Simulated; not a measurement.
## The Ti2NCl2 MXene monolayer under a gate

Wanted: Fermi level and gate voltage of the Ti2NCl2 MXene monolayer as it is charged.

Method: plane-wave DFT, PBE-D3(BJ), built-in PAW.

## (1) The structure

The cell holds 5 atoms: 2 Cl, 2 Ti and 1 N. Its edges and angles: a = 3.029 Å, b = 3.029 Å, c = 42.751 Å, α = 90.0°, β = 90.0°, γ = 120.0°. Vacuum lies along c.

## (2) Relaxing the slab

The starting cell is a guess, so the in-plane lattice and the atoms are relaxed first, with the slab cut off from its images along the normal.

input.yaml reads:

```yaml
crystal:
  lattice:
    - [3.02874, 0.0, 0.0]
    - [-1.51437, 2.6229657815, 0.0]
    - [0.0, 0.0, 42.7506662338]
  atoms:
    - { symbol: Cl, position: [0.3333333333, 0.6666666667, 0.4315722216] }
    - { symbol: Ti, position: [0.6666666667, 0.3333333333, 0.4720458132], spin: 1.0 }
    - { symbol: "N", position: [0.0, 0.0, 0.5] }
    - { symbol: Ti, position: [0.3333333333, 0.6666666667, 0.5279541868], spin: 1.0 }
    - { symbol: Cl, position: [0.6666666667, 0.3333333333, 0.5684277784] }
  periodic: [true, true, false]
magnetization:
  spin_polarized: true
kpoints:
  mp_grid: { grid: [12, 12, 1] }
hamiltonian:
  xc: pbe
  dispersion: d3bj
scf:
  occupations: { method: fermi_dirac, width: 0.05 }
  convergence: { dr2_threshold: 1.0e-09 }
relax:
  f_tol: 0.004
  max_steps: 90
  cell: {}
output:
  write_potential: true
  write_density: true
  volumetric_format: npy
```

On the command line:

```bash
> dft run input.yaml --threads 4 --pin off --max-ram 12288MiB --backend cpu --events-out ev --progress --plain --runs-dir out
```

Numbers of over 12 decimals in the logs are rounded to 6 here.

The log of the run:

```text
Warning: relax.cell: scf.convergence.dr2_threshold = 1e-9 eV is looser than the 1.9901002862e-10 eV advised for a relaxation that steers and ends on the stress (1e-10 eV for each atom of the cell: 5, times the square of relax.cell.stress_2d_tol = 0.05 N/m over 15.9 Å (the atoms' height at the walk's start and 5 Å past either face), 3.154e-2 GPa, over a crystal's default 0.05). What an SCF threshold leaves in a stress goes as its square root, and in the free energy as the threshold itself, and one threshold admits the most on a small cell: [figures from the program's tests cut] Set scf.convergence.dr2_threshold to 1.9901002862e-10 eV or tighter. [rest of the remark cut]
Engine: dft, aarch64-unknown-linux-gnu
Pseudopotentials: kind: paw
Pseudopotential: Cl, paw, valence charge 7, recommended cutoff 420 eV (normal), Cl.paw
Pseudopotential: Ti, paw, valence charge 12, recommended cutoff 420 eV (normal), Ti.paw
Pseudopotential: N, paw, valence charge 5, recommended cutoff 420 eV (normal), N.paw
Functional definition: PBE
  parameter kappa = 0.804
  parameter beta = 0.066725
  exchange = pbe_x(kappa = kappa, mu = beta*pi^2/3)
  correlation = pbe_c(beta = beta)
Crystal: 5 atoms, lattice volume = 339.623 Å³
Basis set: ecut = 420 eV, 6539 PW (Γ), exchange–correlation on 48×48×576 points (8 copies of the dense FFT grid, shifted against one another)
Bands: 28, of which v1, the nominal top of the filled ones, is band 22 counted from 1 (21 counted from 0)
Symmetry: 12 space group operations
Space group: P-3m1 (ITA 164), of the structure as read, at distance tolerance 7.0e-5 Å
Magnetic group: BNS 164.85 (UNI 1315), of the structure as read, at distance tolerance 7.0e-5 Å
k-points: 19 of 144
Non-local potential: Cl, projectors of the file, l = 0: 2, l = 1: 2, l = 2: 2
Non-local potential: Ti, projectors of the file, l = 0: 3, l = 1: 2, l = 2: 3, l = 3: 1
Non-local potential: N, projectors of the file, l = 0: 2, l = 1: 2, l = 2: 1
PAW form: soft (Blöchl's): semilocal exchange-correlation on the pseudo side does not see the compensation charge
PAW one-centre angular grid: Cl, 110 points (default); XC on 64 Gauss nodes
PAW one-centre angular grid: Ti, 590 points (default); XC on 64 Gauss nodes
PAW one-centre angular grid: N, 110 points (default); XC on 64 Gauss nodes
Initial density: superposition of atomic densities (neutral atoms: chi_scale 0, normalization atom)
Starting moments: Σ|m| = 2 μB on 2 of 5 sites
Initial wavefunctions: pseudopotential atomic-orbital guess
Functional: x = pbe(κ = 0.804, μ = 0.219515), c = pbe(β = 0.066725)
SCF iter   1: F=—  HF=-7555.189686 eV  |F-HF|=—  |Δ(HF+E_count)|=         —  Δρ=2.93e-2 (↑2.93e-2 ↓2.37e-2)  dr2=1.75e1  dr2_m=2.79e-1  M=0.966 μB ∫|m|=1.098 μB  β_m=0.30  ethr=3.10e-3  ⟨swp⟩=15.5  Hψ=7898  notcnv=0
Mixer restart at iter 1: flushing history
preconditioner: auto → LDOS  [metal: Δε(μ)=0.032 eV  Ē_g=10.052 eV  σ=0.050 eV  W_gap=0.16  n_scr=26 (ndim 8)  ℏωp=10.5 eV  f_vac=0.776  D(μ)=1.99/eV (n_scr^D=14)]
spin=Collinear: LDOS preconditioning applied to the charge; magnetization (m = ρ↑ − ρ↓) channel mixes plain (no charge-response kernel on spin).
SCF iter   2: F=—  HF=-7552.969529 eV  |F-HF|=—  |Δ(HF+E_count)|=    2.22e0  Δρ=2.05e-2 (↑2.05e-2 ↓1.60e-2)  dr2=7.24e0  dr2_m=1.78e-1  M=0.835 μB ∫|m|=0.961 μB  β_m=0.55  ethr=3.10e-3  ⟨swp⟩=3.0  Hψ=2358  notcnv=0  defer=21
SCF iter   3: F=—  HF=-7551.491389 eV  |F-HF|=—  |Δ(HF+E_count)|=    1.48e0  Δρ=5.13e-3 (↑4.38e-3 ↓5.13e-3)  dr2=6.06e-2  dr2_m=5.07e-2  M=0.402 μB ∫|m|=0.543 μB  β_m=0.55  ethr=3.10e-3  ⟨swp⟩=4.2  Hψ=2858  notcnv=0  defer=19
SCF iter   4: F=—  HF=-7551.625454 eV  |F-HF|=—  |Δ(HF+E_count)|=         —  Δρ=4.86e-3 (↑4.86e-3 ↓4.53e-3)  dr2=6.32e-3  dr2_m=6.61e-2  M=0.107 μB ∫|m|=0.192 μB  β_m=0.55  ethr=1.41e-4  ⟨swp⟩=3.9  Hψ=2847  notcnv=0  defer=12
SCF iter   5: F=—  HF=-7551.624061 eV  |F-HF|=—  |Δ(HF+E_count)|=   1.39e-3  Δρ=2.65e-3 (↑2.65e-3 ↓2.20e-3)  dr2=2.70e-3  dr2_m=1.77e-2  M=0.066 μB ∫|m|=0.119 μB  β_m=0.77  ethr=1.47e-5  ⟨swp⟩=3.3  Hψ=2472  notcnv=0  defer=12
SCF iter   6: F=—  HF=-7551.625656 eV  |F-HF|=—  |Δ(HF+E_count)|=   1.60e-3  Δρ=5.43e-4 (↑1.81e-4 ↓5.43e-4)  dr2=1.68e-3  dr2_m=1.87e-4  M=0.009 μB ∫|m|=0.021 μB  β_m=0.71  ethr=6.29e-6  ⟨swp⟩=3.1  Hψ=2618  notcnv=0  defer=12
SCF iter   7: F=—  HF=-7551.625304 eV  |F-HF|=—  |Δ(HF+E_count)|=   3.52e-4  Δρ=1.62e-4 (↑1.17e-4 ↓1.62e-4)  dr2=4.68e-5  dr2_m=5.54e-5  M=0.005 μB ∫|m|=0.011 μB  β_m=0.79  ethr=3.90e-6  ⟨swp⟩=3.4  Hψ=2382  notcnv=0  defer=12
SCF iter   8: F=—  HF=-7551.625363 eV  |F-HF|=—  |Δ(HF+E_count)|=   5.85e-5  Δρ=4.53e-5 (↑4.53e-5 ↓2.29e-5)  dr2=4.25e-6  dr2_m=3.11e-6  M=0.001 μB ∫|m|=0.002 μB  β_m=0.82  ethr=1.09e-7  ⟨swp⟩=3.7  Hψ=2500  notcnv=0  defer=12
SCF iter   9: F=—  HF=-7551.625368 eV  |F-HF|=—  |Δ(HF+E_count)|=   4.62e-6  Δρ=1.47e-5 (↑8.69e-6 ↓1.47e-5)  dr2=1.26e-6  dr2_m=2.06e-7  M=-0.000 μB ∫|m|=0.000 μB  β_m=0.76  ethr=9.87e-9  ⟨swp⟩=3.1  Hψ=2262  notcnv=0  defer=12
SCF iter  10: F=—  HF=-7551.625367 eV  |F-HF|=—  |Δ(HF+E_count)|=   1.78e-7  Δρ=3.84e-6 (↑2.19e-6 ↓3.84e-6)  dr2=1.06e-7  dr2_m=9.68e-9  M=-0.000 μB ∫|m|=0.000 μB  β_m=0.70  ethr=2.94e-9  ⟨swp⟩=3.5  Hψ=2224  notcnv=0  defer=12
SCF iter  11: F=—  HF=-7551.625368 eV  |F-HF|=—  |Δ(HF+E_count)|=   1.21e-7  Δρ=7.90e-7 (↑7.90e-7 ↓6.80e-7)  dr2=2.58e-9  dr2_m=6.10e-10  M=0.000 μB ∫|m|=0.000 μB  β_m=0.79  ethr=2.47e-10  ⟨swp⟩=3.2  Hψ=2249  notcnv=0  defer=12
SCF iter  12: F=—  HF=-7551.625368 eV  |F-HF|=—  |Δ(HF+E_count)|=   1.37e-7  Δρ=2.98e-7 (↑1.49e-7 ↓2.98e-7)  dr2=2.28e-10  dr2_m=8.10e-11  M=-0.000 μB ∫|m|=0.000 μB  β_m=0.83  ethr=5.99e-12  ⟨swp⟩=3.7  Hψ=2626  notcnv=0  defer=12
SCF iter  13: F=-7551.625368 eV  HF=-7551.625368 eV  |F-HF|=6.55e-10  |Δ(HF+E_count)|=   1.20e-8  Δρ=6.53e-8 (↑4.05e-8 ↓6.53e-8)  dr2=1.01e-11  dr2_m=5.22e-12  M=-0.000 μB ∫|m|=0.000 μB  ethr=1.00e-12  ⟨swp⟩=7.8  Hψ=7707  notcnv=0
WARN: the starting moments were not kept: the SCF closed with an absolute magnetisation of 3.2e-6 μB, where they sum to 2 μB in size (2 sites). That is at most 0.1 of that sum. Measured as dr2_m measures the in/out step, that magnetisation stands 1.3e-12 eV from none, at or under the dr2_threshold of 1.0e-9 eV: it is no larger than a step whose dr2_m would equal this threshold. The system may hold no moment; this SCF [...]
SCF 1 converged in 13 iterations: F = -7551.625368 eV  dr2 = 1.01e-11
  greatest PAW one-centre occupation: 0.999 electrons in one spin orbital (limit 2), on the Ti atom at site 3 (counted from 0), in its partial waves of l = 0
[...]
relax step   6: F+E_penalty+E_count = -7552.15697421 eV  Δ(F+E_penalty+E_count) = +4.433e-7 eV  max|allowed force component| = 2.014e-4 eV/Å  Δτ_max = 0.0003 Å  P = -0.001 N/m  Ω = 378.409 Å³  energy of the carried Pulay correction = -6.652e-3 eV  fix = [c, alpha, beta]  reactions: c -0.000 N/m  (5 SCF iters, accepted)
[...]
relax step   7: F+E_penalty+E_count = -7552.16996004 eV  Δ(F+E_penalty+E_count) = -1.299e-2 eV  max|allowed force component| = 4.686e-4 eV/Å  Δτ_max = 0.0000 Å  P = +0.272 N/m  Ω = 378.409 Å³  fix = [c, alpha, beta]  reactions: c +0.000 N/m  stress off target by 2.72e-1 N/m on what of the cell is left free  SCF on the basis re-selected at this cell (its energy is not comparable with the rows above)  (7 SCF iters)
[...]
relax step   8: F+E_penalty+E_count = -7552.17001223 eV  Δ(F+E_penalty+E_count) = -5.219e-5 eV  max|allowed force component| = 1.881e-3 eV/Å  Δτ_max = 0.0017 Å  P = +0.055 N/m  Ω = 379.113 Å³  energy of the carried Pulay correction = -1.156e-4 eV  fix = [c, alpha, beta]  reactions: c +0.000 N/m  (8 SCF iters, accepted)
[...]
relax step   9: F+E_penalty+E_count = -7552.16999148 eV  Δ(F+E_penalty+E_count) = +2.075e-5 eV  max|allowed force component| = 3.733e-5 eV/Å  Δτ_max = 0.0004 Å  P = +0.002 N/m  Ω = 379.279 Å³  energy of the carried Pulay correction = -1.432e-4 eV  fix = [c, alpha, beta]  reactions: c +0.000 N/m  (6 SCF iters, accepted)
iter 1 solved again at ethr=9.83e-8 eV; its pass at ethr=3.10e-3 eV (dr2=4.23e-5 eV) is discarded
SCF iter   1: F=—  HF=-7552.169756 eV  |F-HF|=—  |Δ(HF+E_count)|=         —  Δρ=9.48e-6 (↑9.47e-6 ↓9.48e-6)  dr2=3.59e-8  dr2_m=3.65e-11  M=-0.000 μB ∫|m|=0.000 μB  β_m=0.65  ethr=9.83e-8  ⟨swp⟩=7.3  Hψ=13450  notcnv=0
preconditioner: auto → LDOS  [metal: Δε(μ)=0.026 eV  Ē_g=9.040 eV  σ=0.050 eV  W_gap=0.13  n_scr=22 (ndim 8)  ℏωp=9.9 eV  f_vac=0.791  D(μ)=2.23/eV (n_scr^D=14)]
spin=Collinear: LDOS preconditioning applied to the charge; magnetization (m = ρ↑ − ρ↓) channel mixes plain (no charge-response kernel on spin).
SCF iter   2: F=—  HF=-7552.170043 eV  |F-HF|=—  |Δ(HF+E_count)|=   2.87e-4  Δρ=3.35e-6 (↑3.35e-6 ↓3.34e-6)  dr2=8.56e-9  dr2_m=1.45e-11  M=-0.000 μB ∫|m|=0.000 μB  β_m=0.57  ethr=8.34e-11  ⟨swp⟩=5.2  Hψ=3476  notcnv=0
SCF iter   3: F=—  HF=-7552.170105 eV  |F-HF|=—  |Δ(HF+E_count)|=   6.22e-5  Δρ=1.48e-6 (↑1.48e-6 ↓1.48e-6)  dr2=9.57e-10  dr2_m=6.60e-12  M=-0.000 μB ∫|m|=0.000 μB  β_m=0.65  ethr=1.99e-11  ⟨swp⟩=3.5  Hψ=1991  notcnv=0
SCF iter   4: F=-7552.170135 eV  HF=-7552.170135 eV  |F-HF|=1.11e-7  |Δ(HF+E_count)|=   3.05e-5  Δρ=4.43e-8 (↑4.43e-8 ↓3.98e-8)  dr2=1.50e-11  dr2_m=8.24e-13  M=-0.000 μB ∫|m|=0.000 μB  ethr=2.22e-12  ⟨swp⟩=12.1  Hψ=9057  notcnv=0
the starting moments were not kept: the SCF closed with an absolute magnetisation of 2.5e-6 μB, where they sum to 2 μB in size (2 sites). That is at most 0.1 of that sum. Measured as dr2_m measures the in/out step, that magnetisation stands 1.2e-12 eV from none, at or under the dr2_threshold of 1.0e-9 eV: it is no larger than a step whose dr2_m would equal this threshold.
SCF 10 converged in 4 iterations: F = -7552.170135 eV  dr2 = 1.50e-11
relax step  10: F+E_penalty+E_count = -7552.17013541 eV  Δ(F+E_penalty+E_count) = -1.439e-4 eV  max|allowed force component| = 4.959e-5 eV/Å  Δτ_max = 0.0000 Å  P = +0.001 N/m  Ω = 379.279 Å³  fix = [c, alpha, beta]  reactions: c +0.000 N/m  stress off target by 1.45e-3 N/m on what of the cell is left free  SCF on the basis re-selected at this cell (its energy is not comparable with the rows above)  (4 SCF iters)
basis re-selected at this cell: Δ(F+E_penalty+E_count) = -1.439e-4 eV, ΔP = -0.000 N/m vs the last step (what re-selecting the basis moved, of the pressure what is left beyond the Pulay correction that the steps carried, after the strain that the cell walked since its last selection, with what the two solves' SCF thresholds leave and, on support functions, any second-order correction that the steps lacked; it is no m [...]
WARN: The input density's exchange-correlation potential varies sharply where the density is thin. Do not read a vacuum level from v_tot or v_xc, or from such a field of the output density. On a cell that repeats whose density bears no net charge and no dipole along the vacuum's axis use v_es (v_loc + v_h of the components); under efield.dipole_correction with no amplitude use v_es + v_field, which holds any external [...]
SCF converged after 4 iterations
Magnetization: -0.0000 μB (21.5000 up, 21.5000 down)
Absolute magnetization: 0.0000 μB (∫|ρ↑−ρ↓|, with the PAW one-centre terms)
Spin contamination: 0.0000 ħ² per cell (⟨S²⟩ above its minimum at these occupations)
Per-site moments (μB) at R_I (Å): [(-2.1650358834511044e-8, 1.029912), (-6.85221341651545e-7, 0.869964), (3.159718766345435e-7, 0.869964), (-6.852213417387525e-7, 0.869964), (-2.1650358863686208e-8, 1.029912)]
Free energy (F): -7552.170135 eV
Harris-Foulkes:  -7552.170135 eV  (|F-HF|=1.11e-7)
Internal energy: -7552.153076 eV  (E = F + TS)
E sigma→0 (E₀):  -7552.161606 eV
Entropy (-TS):   -0.017060 eV (-3.412 meV/atom)
Fermi energy:    -4.263459 eV
--- Per-component energies (eV) ---
  E_band       = -1019.545042
  E_kinetic    = 1005.398518
  E_local      = -165263.542033  (includes V_loc(G=0)·N_el)
  E_nonlocal   = 117.668420
  E_hartree    = 82022.459277
  E_xc         = -473.174446
  E_vxc        = -569.799264  (∫ρ·V_xc dr)
  E_paw        = -3540.872927  (= ΣΔE_a)
  E_vpaw       = -354.190375  (= ΣTr[D̂ρ^β])
  E_aug_tail   = 0.000469  (compensation charges beyond the density's cutoff)
  E_ewald      = 78581.499978
  E_disp       = -1.590331  (pairwise vdW)
  E_smearing   = -0.017060  (= −TS)
  E_closure    = -0.000000  (closes the sum)
  Σ components = -7552.170135   (vs F -7552.170135, Δ=0.00e0)
--- Forces (eV/Å), atoms counted from 1 ---
  atom   1  Cl     0.00000000    -0.00000000     0.00004959
  atom   2  Ti     0.00000000     0.00000000     0.00000700
  atom   3  N      0.00000000    -0.00000000     0.00000000
  atom   4  Ti    -0.00000000    -0.00000000    -0.00000700
  atom   5  Cl    -0.00000000     0.00000000    -0.00004959
  max |Σ_I F_I| component: 6.94e-18 eV/Å
--- 2D stress c σ (N/m, compression-positive) ---
        0.001455       0.000000      -0.000000
        0.000000       0.001455       0.000000
       -0.000000       0.000000       0.000000
  P = ½ c Tr σ = 0.0015 N/m
--- Band table (eV; the first three rows and the last of 38) ---
  k-point 0 ↑: bands = [... 18 lower, -7.2003, -7.2003, -5.0182, -5.0182, -3.8624, -3.0596, -2.8956, -2.8956, ... 2 higher]
  k-point 1 ↑: bands = [... 18 lower, -7.6389, -7.3424, -5.0997, -4.8808, -3.8605, -3.2051, -2.8787, -2.7512, ... 2 higher]
  k-point 2 ↑: bands = [... 18 lower, -7.9778, -7.6440, -5.4058, -4.5542, -3.8557, -3.2819, -2.8364, -2.7173, ... 2 higher]
  k-point 18 ↓: bands = [... 18 lower, -9.5358, -8.8201, -4.3263, -4.3263, -4.2801, -2.4509, -2.4509, -2.4092, ... 2 higher]
  the weakly bound empty levels are not read free of the cell's end (no_gap_told)
--- Relaxed structure (8 steps of the walk, 8 accepted, 2 SCFs on fresh bases) ---
  F+E_penalty+E_count = -7552.17013541 eV   max|allowed force component| = 4.959e-5 eV/Å   (the final SCF, on the basis selected at the relaxed cell)
  cell:  # Å, volume = 379.2793 Å³
    - [3.200684, 0, 0]
    - [-1.600342, 2.771874, 0]
    - [0, 0, 42.7506662338]
  atoms:
    - { symbol: Cl, position: [0.333333, 0.666667, 0.436951] }
    - { symbol: Ti, position: [0.666667, 0.333333, 0.476225] }
    - { symbol: N, position: [0, 0, 0.5] }
    - { symbol: Ti, position: [0.333333, 0.666667, 0.523775] }
    - { symbol: Cl, position: [0.666667, 0.333333, 0.563049] }
```

It took 78 s on 4 threads of Arm Neoverse V1, shared host; peak memory 0.95 GiB; 5 min of CPU time.

Step by step:

```
step  energy less that of the first step (eV)  largest force component (eV/Å)  volume (Å³)
   1                                   0.0000                          1.7060       339.62
   2                                  -0.4991                          0.3125       367.33
   3                                  -0.5268                          0.2731       379.31
   4                                  -0.5314                          0.0305       378.43
   5                                  -0.5316                          0.0062       378.39
   6                                  -0.5316                          0.0002       378.41
  7*                                  -0.5446                          0.0005       378.41
   8                                  -0.5446                          0.0019       379.11
   9                                  -0.5446                          0.0000       379.28
 10*                                  -0.5448                          0.0001       379.28
```

Relaxation steps marked * repeat the geometry before them on a plane-wave basis chosen anew for their cell, so energy and pressure can jump there.

The run keeps the 12 symmetry operations that it works with, so distortions that break them were not tested.

| cell as run | before | after | change |
| --- | --- | --- | --- |
| a (Å) | 3.029 | 3.201 | +5.7 % |
| b (Å) | 3.029 | 3.201 | +5.7 % |

The atoms that moved most (Å, along periodic axes as changes of fractional coordinates times the final cell, across vacuum about the mean position):

```csv
atom,dx,dy,dz,length
Cl1,0.000,0.000,0.230,0.230
Cl5,0.000,0.000,-0.230,0.230
Ti2,0.000,0.000,0.179,0.179
Ti4,0.000,0.000,-0.179,0.179
```

Final coordinates:

```xyz
5
Lattice="3.2007 0.0000 0.0000 -1.6003 2.7719 0.0000 0.0000 0.0000 42.7507" Properties=species:S:1:pos:R:3
Cl    0.0000    1.8479   18.6799
Ti    1.6003    0.9240   20.3589
N     0.0000    0.0000   21.3753
Ti    0.0000    1.8479   22.3917
Cl    1.6003    0.9240   24.0707
```

Numbers from this step:

| Item | Value |
| --- | --- |
| energy at zero smearing | -7552.1616 eV |

The lattice constant a goes from 3.029 to 3.201 Å.

[end of part 1 of 3]

[Logs are printed without paths, hosts, clocks, repeated set-up lines and the standing remarks that a program may print on its own settings, such as how far it seeks lower states.]

[Hosts, paths, dates, database ids (printed as entryN), source tags and the programs' standing remarks are cut or masked in the printed files.]

[Maps of the electrostatic potential energy from the program leave out the sawtooth potential of an applied field or a dipole correction, so their vacuum need not be flat; planar profiles and work functions include it.]
